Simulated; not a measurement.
# I(V) of Ru(0001) / 4.5 Å / 1 layer Re(0001) / 4.5 Å / Ru(0001), part 2 of 2

How does Ru(0001) / 4.5 Å / 1 layer Re(0001) / 4.5 Å / Ru(0001) conduct as the bias rises, and where does the voltage fall?

unnamed code; plane-wave DFT, PBE, PAW files; density and current solved under bias between two reservoirs (Landauer), atoms on ideal sites; PAW set soft_1.

So far. Step 2 (With a voltage probe of 100 meV): The biased cycles converged, and the potential of a lead differs from one period to the next by at most 75 meV, more than the few hundredths of an eV wanted.

## 3. Coherent transport alone

The probe is taken away, which leaves coherent transport: elastic scattering and the film's resonances stay, the loss of phase and energy in the film goes, and states bound in the film are filled by rule, by the side they lie on.

input.yaml

```yaml
crystal:
  lattice:
    - [2.7058, 0.0, 0.0]
    - [-1.3529, 2.3432915376, 0.0]
    - [0.0, 0.0, 70.1009]
  atoms:
    - { symbol: Ru, position: [0.3333333333, 0.6666666667, 0.0998560646] }
    - { symbol: Ru, position: [0.6666666667, 0.3333333333, 0.130397042] }
    - { symbol: Ru, position: [0.3333333333, 0.6666666667, 0.1609380193] }
    - { symbol: Ru, position: [0.6666666667, 0.3333333333, 0.1914789967] }
    - { symbol: Ru, position: [0.3333333333, 0.6666666667, 0.2220199741] }
    - { symbol: Ru, position: [0.6666666667, 0.3333333333, 0.2525609514] }
    - { symbol: Ru, position: [0.3333333333, 0.6666666667, 0.2831019288] }
    - { symbol: Ru, position: [0.6666666667, 0.3333333333, 0.3136429062] }
    - { symbol: Ru, position: [0.3333333333, 0.6666666667, 0.3441838835] }
    - { symbol: Ru, position: [0.6666666667, 0.3333333333, 0.3747248609] }
    - { symbol: Ru, position: [0.3333333333, 0.6666666667, 0.4052658382] }
    - { symbol: Ru, position: [0.6666666667, 0.3333333333, 0.4358068156] }
    - { symbol: Re, position: [0.3333333333, 0.6666666667, 0.5] }
    - { symbol: Ru, position: [0.6666666667, 0.3333333333, 0.5641931844] }
    - { symbol: Ru, position: [0.3333333333, 0.6666666667, 0.5947341618] }
    - { symbol: Ru, position: [0.6666666667, 0.3333333333, 0.6252751391] }
    - { symbol: Ru, position: [0.3333333333, 0.6666666667, 0.6558161165] }
    - { symbol: Ru, position: [0.6666666667, 0.3333333333, 0.6863570938] }
    - { symbol: Ru, position: [0.3333333333, 0.6666666667, 0.7168980712] }
    - { symbol: Ru, position: [0.6666666667, 0.3333333333, 0.7474390486] }
    - { symbol: Ru, position: [0.3333333333, 0.6666666667, 0.7779800259] }
    - { symbol: Ru, position: [0.6666666667, 0.3333333333, 0.8085210033] }
    - { symbol: Ru, position: [0.3333333333, 0.6666666667, 0.8390619807] }
    - { symbol: Ru, position: [0.6666666667, 0.3333333333, 0.869602958] }
    - { symbol: Ru, position: [0.3333333333, 0.6666666667, 0.9001439354] }
kpoints:
  mp_grid: { grid: [8, 8, 1] }
hamiltonian:
  xc: pbe
  pseudopotentials: { kind: paw, paw: { folder: soft_1 } }
scf:
  occupations: { method: fermi_dirac, width: 0.1 }
  max_iter: 80
output:
  current_voltage:
    leads: [[5, 7], [18, 20]]
    bias: [0.5]
    kmesh: [16, 16]
    de: 0.036
    electrode_ends: [11, 13]
  write_potential: true
  write_density: true
  volumetric_format: npy
```

Command:

```
> dft run input.yaml --threads 4 --pin off --max-ram 15360MiB --backend cpu --events-out ev --progress --plain --runs-dir out
```

Numbers of over 12 decimals in the logs are rounded to 6 here.

Log:

```text
[...]
Crystal: 25 atoms, lattice volume = 444.473 Å³
Basis set: ecut = 420 eV, 8797 PW (Γ)
Bands: 240, of which v1, the nominal top of the filled ones, is band 200 counted from 1 (199 counted from 0)
Symmetry: 12 space group operations
[...]
k-points: 10 of 64 (time reversal used)
[...]
SCF iter   1: F=—  HF=-151968.331725 eV  |F-HF|=—  |Δ(HF+E_count)|=         —  Δρ=1.05e-1  dr2=9.52e1  ethr=3.10e-3  ⟨swp⟩=6.8  Hψ=8805  notcnv=0  defer=15
[...]
SCF iter  13: F=-151952.679901 eV  HF=-151952.679901 eV  |F-HF|=2.83e-8  |Δ(HF+E_count)|=   5.97e-9  Δρ=7.39e-7  dr2=3.06e-8  ethr=2.51e-11  ⟨swp⟩=8.1  Hψ=5811  notcnv=0
SCF 1 converged in 13 iterations: F = -151952.679901 eV  dr2 = 3.06e-8
[...]
bias +0 V, iteration  1: dr2 2.63e-1 eV, mean Fermi level 16.7442 eV
bias +0 V, iteration  2: dr2 8.31e-3 eV, mean Fermi level 16.7467 eV
bias +0 V, iteration  3: dr2 1.64e-3 eV, mean Fermi level 16.7465 eV
bias +0 V, iteration  4: dr2 2.06e-4 eV, mean Fermi level 16.7470 eV
bias +0 V, iteration  5: dr2 1.78e-5 eV, mean Fermi level 16.7472 eV
bias +0 V, iteration  6: dr2 1.90e-6 eV, mean Fermi level 16.7472 eV
bias +0 V, iteration  7: dr2 6.89e-8 eV, mean Fermi level 16.7473 eV
bias +0.5 V, iteration  1: dr2 6.22e2 eV, mean Fermi level 16.7617 eV
bias +0.5 V, iteration  2: dr2 1.79e2 eV, mean Fermi level 16.7502 eV
bias +0.5 V, iteration  3: dr2 1.73e0 eV, mean Fermi level 16.7457 eV
bias +0.5 V, iteration  4: dr2 3.81e-1 eV, mean Fermi level 16.7445 eV
bias +0.5 V, iteration  5: dr2 3.46e-2 eV, mean Fermi level 16.7449 eV
bias +0.5 V, iteration  6: dr2 2.55e-3 eV, mean Fermi level 16.7448 eV
bias +0.5 V, iteration  7: dr2 1.38e-3 eV, mean Fermi level 16.7447 eV
bias +0.5 V, iteration  8: dr2 2.18e-4 eV, mean Fermi level 16.7447 eV
bias +0.5 V, iteration  9: dr2 6.69e-6 eV, mean Fermi level 16.7446 eV
bias +0.5 V, iteration 10: dr2 3.42e-7 eV, mean Fermi level 16.7446 eV
bias +0.5 V, iteration 11: dr2 6.46e-8 eV, mean Fermi level 16.7446 eV
transmission: 150 of 1500 steps passed
transmission: 300 of 1500 steps passed
[...]
transmission: 1590 of 1590 steps passed
[...]
SCF converged after 13 iterations
Free energy (F): -151952.679901 eV
[...]
Internal energy: -151951.905704 eV  (E = F + TS)
E sigma→0 (E₀):  -151952.292802 eV
Entropy (-TS):   -0.774197 eV (-30.968 meV/atom)
Fermi energy:    16.738427 eV
[...]
--- Band table (eV; the first three rows and the last of 10) ---
  k-point 0: bands = [... 196 lower, 15.5905, 15.7366, 15.7366, 15.7366, 15.7366, 15.7743, 16.0716, 16.0716, ... 36 higher]
  k-point 1: bands = [... 196 lower, 15.3273, 15.3727, 15.3727, 15.5324, 15.6293, 15.6293, 15.7419, 15.7462, ... 36 higher]
  k-point 2: bands = [... 196 lower, 16.0214, 16.0214, 16.1168, 16.1254, 16.1651, 16.2066, 16.2555, 16.2555, ... 36 higher]
  k-point 9: bands = [... 196 lower, 17.2052, 17.3944, 17.4001, 17.4113, 17.4137, 17.6590, 17.6590, 17.6940, ... 36 higher]
--- Current–voltage curve ---
[...]
electrodes : end at 30.55 and 39.55 Å
  density    : 429 bands, filled at a thermal energy of 1.000e-1 eV; current at 300 K
[...]
At 0 V the conductance is 6.7474e-6 S, 1.0642e14 S/m².
  At 0.5 V, more electrons lie in bound states, which couple to no lead and are filled by their side, than have moved since 0 V: before a thin film that holds them the field can be low. See output.current_voltage.electrode_ends.
```

The job ended after 8.7 min (4 threads of Arm Neoverse V1, shared host; peak memory 4.7 GiB; 29 min of CPU time).

This step gave:

```
conductance at 0 V                        : 1.06e14 S/m²
conductance at 0 V per cell               : 0.08708 G₀
current at 0.5 V                          : 3.14e-6 A
voltage drop at 0.5 V                     : 0.4462 V
I/V at the lowest positive bias, per cell : 0.08101 G₀
```

Cell area 6.340 Å². The current through one cell, I by bias:

```
bias (V)  current through one cell, I (μA)
   0.000                                 0
   0.500                              3.14
```

Curves for up to five of the biases; the window between the two Fermi levels is ±V/2. The transmission per spin, zone mean by energy, zero at the mean Fermi level; read off at these points:

```
energy (eV)     0 V   0.5 V
     -0.540       -  0.0571
     -0.504       -  0.0416
     -0.468       -  0.0482
     -0.432       -  0.0530
     -0.396       -  0.0783
     -0.360       -   0.148
     -0.324       -   0.118
     -0.288  0.0917  0.0976
     -0.252   0.107  0.0669
     -0.216   0.148  0.0652
     -0.180   0.167  0.0558
     -0.144   0.133  0.0575
     -0.108   0.155  0.0906
     -0.072   0.141   0.103
     -0.036   0.103  0.0670
      0.000  0.0703  0.0668
      0.036  0.0669  0.0863
      0.072  0.0942  0.0950
      0.108  0.0822   0.105
      0.144  0.0667  0.0771
      0.180   0.111  0.0622
      0.216   0.110  0.0939
      0.252   0.152  0.0998
      0.288   0.167  0.0716
      0.324       -  0.0568
      0.360       -  0.0552
      0.396       -  0.0445
      0.432       -  0.0270
      0.468       -  0.0243
      0.504       -  0.0367
      0.540       -  0.0304
```

Open channels of the leads at 0 V, zone mean against energy, zero at the Fermi level:

```
energy (eV)  channels left  channels right
     -0.288            1.5             1.5
     -0.252            1.5             1.5
     -0.216            1.5             1.5
     -0.180           1.55            1.55
     -0.144           1.45            1.45
     -0.108           1.45            1.45
     -0.072           1.45            1.45
     -0.036           1.48            1.48
      0.000           1.48            1.48
      0.036           1.31            1.31
      0.072           1.31            1.31
      0.108           1.34            1.34
      0.144           1.29            1.29
      0.180           1.34            1.34
      0.216           1.48            1.48
      0.252           1.48            1.48
      0.288           1.48            1.48
```

The Hartree potential energy less that at 0 V, planar mean, 0.5 V by z:

```
z (Å)  Hartree potential energy less that at 0 V, planar mean, 0.5 V (eV)
  2.5                                                               0.117
  5.0                                                               0.230
  7.5                                                               0.247
 10.0                                                               0.247
 12.5                                                               0.244
 15.0                                                               0.240
 17.5                                                               0.234
 20.0                                                               0.228
 22.5                                                               0.217
 25.0                                                               0.207
 27.5                                                               0.206
 30.0                                                               0.218
 32.5                                                               0.132
 35.0                                                            -0.00856
 37.5                                                             -0.0512
 40.0                                                              -0.220
 42.5                                                              -0.213
 45.0                                                              -0.223
 47.5                                                              -0.229
 50.0                                                              -0.237
 52.5                                                              -0.240
 55.0                                                              -0.245
 57.5                                                              -0.249
 60.0                                                              -0.252
 62.5                                                              -0.252
 65.0                                                              -0.239
 67.5                                                              -0.130
 70.0                                                            -0.00887
```

The conductance at 0 V is 1.1e14 S/m², 3.9 % under the 1.1e14 S/m² of the last finished run.

## 4. What came out

| Property | Result |
| --- | --- |
| conductance at 0 V, with the probe | 1.1e14 S/m² |
| current density at 0.5 V, with the probe | 5.42e13 A/m² |
| voltage drop at 0.5 V, with the probe | 0.436 V |

**Reading.** With the voltage probe the junction passes 5.4e13 A/m² at 0.5 V and has a conductance of 1.1e14 S/m² at 0 V. With 0.091 G0 per surface cell the junction lies between tunnelling and contact. 87.2 % of the bias falls between the cuts in the two leads at 0.5 V, the rest at the reservoirs. The leads' potential fails to repeat by up to 75 meV, more than the few hundredths of an eV wanted. On every other k-point the current with the probe differs by up to 33 % (at 0.5 V), so the mesh isn't converged. On every other k-point the current without the probe differs by up to 34 % (at 0.5 V), so the mesh isn't converged. With the voltage probe the current at 0.5 V is 1.10 times that of coherent transport alone, a difference no larger than the currents' own change on the half mesh. Spin-orbit coupling is left out, which matters for Re. Re(0001) is compressed by 2.0 % in plane to fit Ru(0001).

[Logs are printed without paths, hosts, clocks, repeated set-up lines and the standing remarks that a program may print on its own settings, such as how far it seeks lower states.]

[Hosts, paths, dates, database ids (printed as entryN), source tags and the programs' standing remarks are cut or masked in the printed files.]
